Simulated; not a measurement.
Computed results, one entry a study.

```
linear Re chain, moments started antiparallel under tension and compression
1.0
     7.50000    0.00000    0.00000
     0.00000    7.50000    0.00000
     0.00000    0.00000    4.65027
Re
2
Direct
  0.50000 0.50000 0.00000
  0.50000 0.50000 0.50000
# method: DFT PBE, plane waves, PAW; relaxation of a chain's period (and 1 further level or step)
# program: unnamed code
# settings of one run: cutoff 420 eV, 1×1×14 k-mesh, Fermi-Dirac occupations, smearing width 0.05 eV, collinear spin, starting moments 2 -2 μB
# cost: 11 runs, 4.6 min in all on 4 threads of Arm Neoverse V2, shared host (the runs of this entry)
# notes: The run is spin-polarised, with a total moment of 0.00 μB a cell (absolute 4.79). Values taken over the cell’s volume include its vacuum. Spin-orbit coupling is left out. Spin-orbit coupling is left out, which matters for the bands of heavy atoms. No search over magnetic orders was made; another may lie lower.
# relaxed cell length: 4.650 Å
# conductance at period × 0.88: 6.00 G₀
# conductance at period × 1.0: 3.83 G₀
# conductance at period × 1.13: 3.00 G₀
# conductance at period × 1.3: 2.97 G₀
# absolute moment at period × 0.88: 0 μB
# absolute moment at period × 1.0: 4.71 μB
# absolute moment at period × 1.3: 8.41 μB
```

```
Stretching the linear Ge chain
1.0
     7.50000    0.00000    0.00000
     0.00000    7.50000    0.00000
     0.00000    0.00000    2.33182
Ge
1
Direct
  0.50000 0.50000 0.00000
# method: DFT PBEsol, plane waves, PAW; relaxation of a chain's period (and 2 further levels or steps)
# program: unnamed code
# settings of one run: cutoff 420 eV, 1×1×36 k-mesh, Fermi-Dirac occupations, smearing width 0.05 eV, collinear spin, starting moments 0.3 μB
# cost: 11 runs, 2.2 min in all on 4 threads of Arm Neoverse V2, shared host (the runs of this entry)
# notes: Values taken over the cell’s volume include its vacuum. The program’s warnings: seeded moment not kept. The lead’s cell of one atom keeps the chain straight and evenly spaced; a zigzag or dimerised form may lie lower.
# relaxed cell length: 2.332 Å
# conductance at period × 0.88: 3.00 G₀
# conductance at period × 1.0: 3.00 G₀
# conductance at period × 1.13: 3.00 G₀
# conductance at period × 1.3: 3.00 G₀
# absolute moment at period × 0.88: 0 μB
# absolute moment at period × 1.0: 0 μB
# absolute moment at period × 1.3: 0 μB
```

[Logs are printed without paths, hosts, clocks, repeated set-up lines and the standing remarks that a program may print on its own settings, such as how far it seeks lower states.]

[Hosts, paths, dates, database ids (printed as entryN), source tags and the programs' standing remarks are cut or masked in the printed files.]
